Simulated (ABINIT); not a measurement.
## BaTiO3 (P4mm): modes at Γ and the response to a field

Aim: the zone-centre modes of BaTiO3 (P4mm).

Calculated with ABINIT 10.8.3; DFT LDA, scalar-relativistic, plane waves, PseudoDojo norm-conserving pseudopotentials.

Report form: the programs' logs are mostly left out.

The database entry behind the starting cell differs from later determinations by our own check (c/a about 0.6 % short), so it need not match the best structure at ambient conditions.

## (1) Starting point

Symmetry: P4mm, No. 99, tetragonal system. The conventional cell has a = 4.000 Å, b = 4.000 Å, c = 4.018 Å, α = 90.00°, β = 90.00°, γ = 90.00°. Nearest to Ba lie 12 O at 2.79 to 2.88 Å. Nearest to Ti lie 6 O at 1.89 to 2.13 Å. Nearest to O lie 2 Ti at 1.89 to 2.13 Å and 4 Ba at 2.83 Å. Nearest to O lie 2 Ti at 2.00 Å and 4 Ba at 2.79 to 2.88 Å. Farther neighbours and most contacts between anions are not listed.

## (2) A probe with smearing

A first run with smearing and empty bands tells whether the crystal has a gap, which decides between fixed occupations and smearing later on.

File probe.abi:

```
# ground state
tolvrs 1.0d-08
prtden 1
prtwf 1

# basis, mesh and filling
ecut 38.0
ngkpt 4 4 4
nshiftk 1
shiftk 0.0 0.0 0.0
istwfk *1
occopt 7
tsmear 0.005
nband 29
nstep 100
diemac 9.0
prtebands 0
prtgsr 0
useylm 1

# cell and atoms
acell 3*1.0 Angstrom
rprim 
    3.9998 0.0 0.0
    0.0 3.9998 0.0
    0.0 0.0 4.018
ntypat 3
znucl 56 22 8
natom 5
typat 1 2 3 3 3
xred 
    0.0 0.0 0.0
    0.5 0.5 0.4900000000
    0.5 0.5 0.0190000000
    0.5 0.0 0.5170000000
    0.0 0.5 0.5170000000
pp_dirpath "./pseudo"
pseudos "Ba.upf, Ti.upf, O.upf"
```

On the command line:

```bash
$ OMP_NUM_THREADS=1 mpirun -n 16 abinit probe.abi > probe.log
```

The job ended after 20 s (16 MPI ranks of Arm Neoverse V1, shared host).

Read from the output:

```yaml
volume_per_atom: 12.86 Å³
pressure: -8.565 GPa
gap_on_the_k_mesh: 1.734 eV
```

A gap of 1.7 eV opens on this mesh, so the crystal is taken as an insulator; the printed pressure holds the stress of the finite basis too.

## (3) Relaxation

The harmonic expansion needs vanishing forces, and a free crystal bears no stress, so cell and atoms are brought to rest. Stress is more sensitive to the basis than forces are: the last 3 Ha under the cutoff are smoothed with ecutsm, and the cutoff is raised above that of the later runs.

File relax.abi:

```
# relaxation
ionmov 2
optcell 2
dilatmx 1.08
ntime 40
tolmxf 1.0d-05
tolvrs 1.0d-14
prtwf 0
prtden 0
chksymtnons 0

# basis, mesh and filling
ecut 47.0
ecutsm 3.0
ngkpt 6 6 6
nshiftk 1
shiftk 0.0 0.0 0.0
istwfk *1
occopt 1
nband 20
nstep 100
diemac 9.0
prtebands 0
prtgsr 0
useylm 1

# cell and atoms
acell 3*1.0 Angstrom
rprim 
    3.9998 0.0 0.0
    0.0 3.9998 0.0
    0.0 0.0 4.018
ntypat 3
znucl 56 22 8
natom 5
typat 1 2 3 3 3
xred 
    0.0 0.0 0.0
    0.5 0.5 0.4900000000
    0.5 0.5 0.0190000000
    0.5 0.0 0.5170000000
    0.0 0.5 0.5170000000
pp_dirpath "./pseudo"
pseudos "Ba.upf, Ti.upf, O.upf"
```

On the command line:

```bash
$ OMP_NUM_THREADS=1 mpirun -n 16 abinit relax.abi > relax.log
```

Elapsed: 14 min, on 16 MPI ranks.

Relaxation path:

| step | energy less that of the first step (eV) | largest force (eV/Å) | volume (Å³) |
| --- | --- | --- | --- |
| 1 | 0.0000 | 0.4226 | 64.28 |
| 2 | -0.0631 | 0.2233 | 62.68 |
| 3 | -0.0805 | 0.0507 | 61.28 |
| 4 | -0.0809 | 0.0469 | 61.37 |
| 5 | -0.0813 | 0.0455 | 61.44 |
| 6 | -0.0814 | 0.0380 | 61.43 |
| 7 | -0.0815 | 0.0250 | 61.41 |
| 8 | -0.0815 | 0.0179 | 61.40 |
| 9 | -0.0816 | 0.0094 | 61.41 |
| 10 | -0.0816 | 0.0054 | 61.42 |
| 11 | -0.0816 | 0.0043 | 61.43 |
| 12 | -0.0816 | 0.0034 | 61.43 |
| 13 | -0.0816 | 0.0019 | 61.43 |
| 14 | -0.0816 | 0.0018 | 61.43 |
| 15 | -0.0816 | 0.0018 | 61.43 |
| 16 | -0.0816 | 0.0017 | 61.43 |
| 17 | -0.0816 | 0.0013 | 61.43 |
| 18 | -0.0816 | 0.0007 | 61.43 |
| 19 | -0.0816 | 0.0003 | 61.43 |
| 20 | -0.0816 | 0.0001 | 61.43 |

| conventional cell, symmetrised | before | after | change |
| --- | --- | --- | --- |
| a (Å) | 4.000 | 3.930 | -1.8 % |
| b (Å) | 4.000 | 3.930 | -1.8 % |
| c (Å) | 4.018 | 3.978 | -1.0 % |
| volume (Å³/atom) | 12.86 | 12.29 | -4.4 % |

The atoms that moved most (Å, as changes of fractional coordinates times the final cell):

| atom | dx | dy | dz | length |
| --- | --- | --- | --- | --- |
| O3 | 0.000 | 0.000 | 0.014 | 0.014 |
| O4 | 0.000 | 0.000 | -0.007 | 0.007 |
| O5 | 0.000 | 0.000 | -0.007 | 0.007 |
| Ba1 | 0.000 | 0.000 | 0.005 | 0.005 |

Final coordinates:

```cif
data_structure
_symmetry_space_group_name_H-M 'P 1'
_symmetry_Int_Tables_number 1
_cell_length_a 3.9295
_cell_length_b 3.9295
_cell_length_c 3.9784
_cell_angle_alpha 90.000
_cell_angle_beta 90.000
_cell_angle_gamma 90.000
_cell_volume 61.43
loop_
_atom_site_label
_atom_site_type_symbol
_atom_site_fract_x
_atom_site_fract_y
_atom_site_fract_z
_atom_site_occupancy
Ba1 Ba 0.00000 0.00000 0.00136 1
Ti2 Ti 0.50000 0.50000 0.48879 1
O3 O 0.50000 0.50000 0.02242 1
O4 O 0.50000 0.00000 0.51522 1
O5 O 0.00000 0.50000 0.51522 1
```

This step gave:

```
volume per atom : 12.29 Å³
pressure        : 0.001448 GPa
```

The volume changes by -4.4 % in this run and stands -4.4 % from the first cell.

## (4) Ground state

First-order wavefunctions inherit every error of the ground state, hence the very tight tolvrs. The mesh is shifted off Γ, since shifted meshes converge sums over the zone faster.

File gs.abi:

```
# ground state
tolvrs 1.0d-16
prtden 1
prtwf 1

# basis, mesh and filling
ecut 38.0
ngkpt 6 6 6
nshiftk 1
shiftk 0.5 0.5 0.5
istwfk *1
occopt 1
nband 20
nstep 100
diemac 9.0
prtebands 0
prtgsr 0
useylm 1

# cell and atoms
acell 3*1.0 Angstrom
rprim 
    3.929517504 0.0 0.0
    0.0 3.929517504 0.0
    0.0 0.0 3.978440465
ntypat 3
znucl 56 22 8
natom 5
typat 1 2 3 3 3
xred 
    0.0 0.0 0.0013615542
    0.5 0.5 0.4887855225
    0.5 0.5 0.0224203990
    0.5 0.0 0.5152162622
    0.0 0.5 0.5152162622
pp_dirpath "./pseudo"
pseudos "Ba.upf, Ti.upf, O.upf"
```

On the command line:

```bash
$ OMP_NUM_THREADS=1 mpirun -n 16 abinit gs.abi > gs.log
```

Run time: 37 s. Hardware: 16 MPI ranks.

Numbers from this step:

```yaml
pressure: -0.4108 GPa
```

The cell stands at -0.41 GPa: the relaxation ran with a smoothed and higher cutoff and on another k mesh.

## (5) Empty bands

Empty bands on the ground state's density check that the gap assumed so far is there in this cell.

File gap.abi:

```
# empty bands on the ground state's density
iscf -2
getden_filepath "gso_DEN"
tolwfr 1.0d-12
nbdbuf 2
prtwf 0

# basis, mesh and filling
ecut 38.0
ngkpt 6 6 6
nshiftk 1
shiftk 0.0 0.0 0.0
istwfk *1
occopt 1
nband 24
nstep 100
diemac 9.0
prtebands 0
prtgsr 0
useylm 1

# cell and atoms
acell 3*1.0 Angstrom
rprim 
    3.929517504 0.0 0.0
    0.0 3.929517504 0.0
    0.0 0.0 3.978440465
ntypat 3
znucl 56 22 8
natom 5
typat 1 2 3 3 3
xred 
    0.0 0.0 0.0013615542
    0.5 0.5 0.4887855225
    0.5 0.5 0.0224203990
    0.5 0.0 0.5152162622
    0.0 0.5 0.5152162622
pp_dirpath "./pseudo"
pseudos "Ba.upf, Ti.upf, O.upf"
```

On the command line:

```bash
$ OMP_NUM_THREADS=1 mpirun -n 16 abinit gap.abi > gap.log
```

It took 20 s on 16 MPI ranks; 5.4 min of CPU time.

This step gave:

| Item | Value |
| --- | --- |
| gap on the k-mesh | 1.834 eV |

In this cell the gap on the mesh is 1.8 eV, indirect (smallest direct 2.1 eV), so fixed occupations hold.

## (6) Zone-centre response

The derivative of the wavefunctions by k comes first, since the response to a field is built on it; then the field and the displacements that symmetry doesn't supply are solved at q = 0.

It reads the wavefunctions written in step 4.

File dfpt_gamma.abi:

```
ndtset 2

# common to the responses
getwfk_filepath "gso_WFK"
kptopt 2
nqpt 1
qpt 0.0 0.0 0.0
asr 0
chneut 0

# d/dk
rfelfd1 2
rfdir1 1 1 1
iscf1 -3
tolwfr1 1.0d-20

# displacements, field
rfphon2 1
rfatpol2 1 5
rfdir2 1 1 1
rfelfd2 3
getddk2 1
tolvrs2 1.0d-10
prtwf2 0

# basis, mesh and filling
ecut 38.0
ngkpt 6 6 6
nshiftk 1
shiftk 0.5 0.5 0.5
istwfk *1
occopt 1
nband 20
nstep 100
diemac 9.0
prtebands 0
prtgsr 0
useylm 1

# cell and atoms
acell 3*1.0 Angstrom
rprim 
    3.929517504 0.0 0.0
    0.0 3.929517504 0.0
    0.0 0.0 3.978440465
ntypat 3
znucl 56 22 8
natom 5
typat 1 2 3 3 3
xred 
    0.0 0.0 0.0013615542
    0.5 0.5 0.4887855225
    0.5 0.5 0.0224203990
    0.5 0.0 0.5152162622
    0.0 0.5 0.5152162622
pp_dirpath "./pseudo"
pseudos "Ba.upf, Ti.upf, O.upf"
```

On the command line:

```bash
$ OMP_NUM_THREADS=1 mpirun -n 16 abinit dfpt_gamma.abi > dfpt_gamma.log
```

Wall time 12 min (16 MPI ranks); 3.1 h of CPU time.

Numbers from this step:

```yaml
miss_of_the_charge_sum_rule: 0.01383 e
largest_acoustic_frequency_at_the_zone_centre_before_the_sum_rule: -2.17 cm⁻¹
highest_optical_zone_centre_mode_no_lo_to_term: 508.5 cm⁻¹
lowest_optical_zone_centre_mode: -89.14 cm⁻¹
mean_high_frequency_dielectric_constant: 6.318
largest_born_charge_in_size_third_of_the_trace: 6.826 e
```

Born charge (rows field, columns displacement), before the sum rule (e), principal values of the symmetric part by kind of site:

| atom | atoms with these values | low | middle | high | mean |
| --- | --- | --- | --- | --- | --- |
| Ba1 | 1 | 2.75 | 2.75 | 2.81 | 2.77 |
| Ti2 | 1 | 6.23 | 7.12 | 7.12 | 6.83 |
| O3 | 1 | -4.98 | -2.09 | -2.09 | -3.05 |
| O4 | 2 | -5.64 | -2.15 | -2.03 | -3.27 |

In full for O4:

```
-2.15  0.00  0.00
 0.00 -5.64  0.00
 0.00  0.00 -2.03
```

High-frequency dielectric tensor:

```
6.50 0.00 0.00
0.00 6.50 0.00
0.00 0.00 5.95
```

The acoustic modes at Γ come out as far as 2.2 cm⁻¹ from zero, where they should vanish, a small numerical error; the Born charges miss their sum rule by 0.014 e, which is good. The lowest optical mode is imaginary, 89i cm⁻¹, an instability at this level and on this k mesh.

## (7) Zone-centre analysis

anaddb reads the merged derivatives, imposes the acoustic sum rule and charge neutrality, and adds the LO-TO term along chosen directions.

File anaddb.abi:

```
ddb_filepath "gamma_DDB"
output_file "anaddb.abo"
outdata_prefix "anaddb"
asr 1
chneut 1
enunit 2
eivec 1
nph1l 1
qph1l 0.0 0.0 0.0 1.0
dieflag 2
nph2l 3
qph2l 
    1.0 0.0 0.0 0.0
    0.0 0.0 1.0 0.0
    1.0 1.0 1.0 0.0
```

File mrgddb.in:

```
gamma_DDB
merged
2
dfpt_gammao_DS2_DDB
gso_DDB
```

On the command line:

```bash
$ mrgddb < mrgddb.in > mrgddb.log
$ OMP_NUM_THREADS=1 anaddb anaddb.abi > anaddb.log
```

Elapsed: 0.54 s, on 1 thread.

Read from the output:

* highest optical zone-centre mode (no LO-TO term): 508.6 cm⁻¹
* lowest optical zone-centre mode: -89.13 cm⁻¹
* highest mode moved by the LO-TO term: 711.1 cm⁻¹

No LO-TO term; unit eigenvectors of the mass-weighted matrix, from anaddb's displacements. Modes at Γ, with each element's share of the kinetic energy (negative means imaginary):

| mode | frequency (cm⁻¹) | Ba % | Ti % | O % |
| --- | --- | --- | --- | --- |
| 1 | -89.1 | 0 | 46 | 54 |
| 2 | -89.1 | 0 | 46 | 54 |
| 3 | 0.0 | 59 | 21 | 21 |
| 4 | 0.0 | 59 | 21 | 21 |
| 5 | 0.0 | 59 | 21 | 21 |
| 6 | 178.3 | 40 | 20 | 40 |
| 7 | 182.7 | 41 | 32 | 27 |
| 8 | 182.7 | 41 | 32 | 27 |
| 9 | 263.3 | 1 | 60 | 39 |
| 10 | 292.7 | 0 | 0 | 100 |
| 11 | 294.0 | 0 | 0 | 100 |
| 12 | 294.0 | 0 | 0 | 100 |
| 13 | 481.3 | 0 | 2 | 98 |
| 14 | 481.3 | 0 | 2 | 98 |
| 15 | 508.6 | 0 | 0 | 100 |

Displacements in mode 1 (-89.1 cm⁻¹), the largest set to 1:
```
Ba1  0.00  0.01  0.00
Ti2  0.00  0.72  0.00
O3   0.00 -0.57  0.00
O4   0.00 -1.00  0.00
O5   0.00 -0.69  0.00
```

Displacements in mode 11 (294.0 cm⁻¹), the largest set to 1:
```
Ba1  0.00  0.01  0.00
Ti2  0.00  0.02  0.00
O3   0.00 -1.00  0.00
O4   0.00 -0.02  0.00
O5   0.00  0.92  0.00
```

With imaginary modes the relaxed-ion tensors have no meaning and are not tabulated.

The rule moves no optical mode by more than 0.1 cm⁻¹.

## (8) Summary of results

```json
{
  "space group after relaxation": "P4mm",
  "volume per atom": "12.3 Å³",
  "highest optical zone-centre mode (no LO-TO term)": "508.6 cm⁻¹",
  "lowest optical zone-centre mode": "-89.1 cm⁻¹",
  "highest mode moved by the LO-TO term": "711.1 cm⁻¹",
  "mean high-frequency dielectric constant": "6.32",
  "largest Born charge in size (third of the trace)": "6.83 e",
  "imaginary optical modes at the zone centre (no q mesh in this session)": "yes"
}
```

At the LDA level the optical modes of BaTiO3 (P4mm) at the zone centre (no LO-TO term) run from 89i to 509 cm⁻¹, so the structure is a saddle point, with 2 modes beyond 10i cm⁻¹ there. The base run prints -0.41 GPa, mostly the error of a finite basis; the relaxation, with a smoothed and higher cutoff, had brought the cell to rest. Along the directions run, the highest mode that the macroscopic field moves lies at 711 cm⁻¹. These are harmonic frequencies at zero temperature: anharmonic shifts and linewidths and thermal expansion are left out. Spin-orbit coupling is left out, which can matter for the heavy elements here. The published file for Ba has no f projectors, which tends to make oxide cells too large.

[Host names and launcher messages were left out of these logs when they were recorded.]

[Logs are printed without paths, hosts, clocks, repeated set-up lines and the standing remarks that a program may print on its own settings, such as how far it seeks lower states.]

[Hosts, paths, dates, database ids (printed as entryN), source tags and the programs' standing remarks are cut or masked in the printed files.]
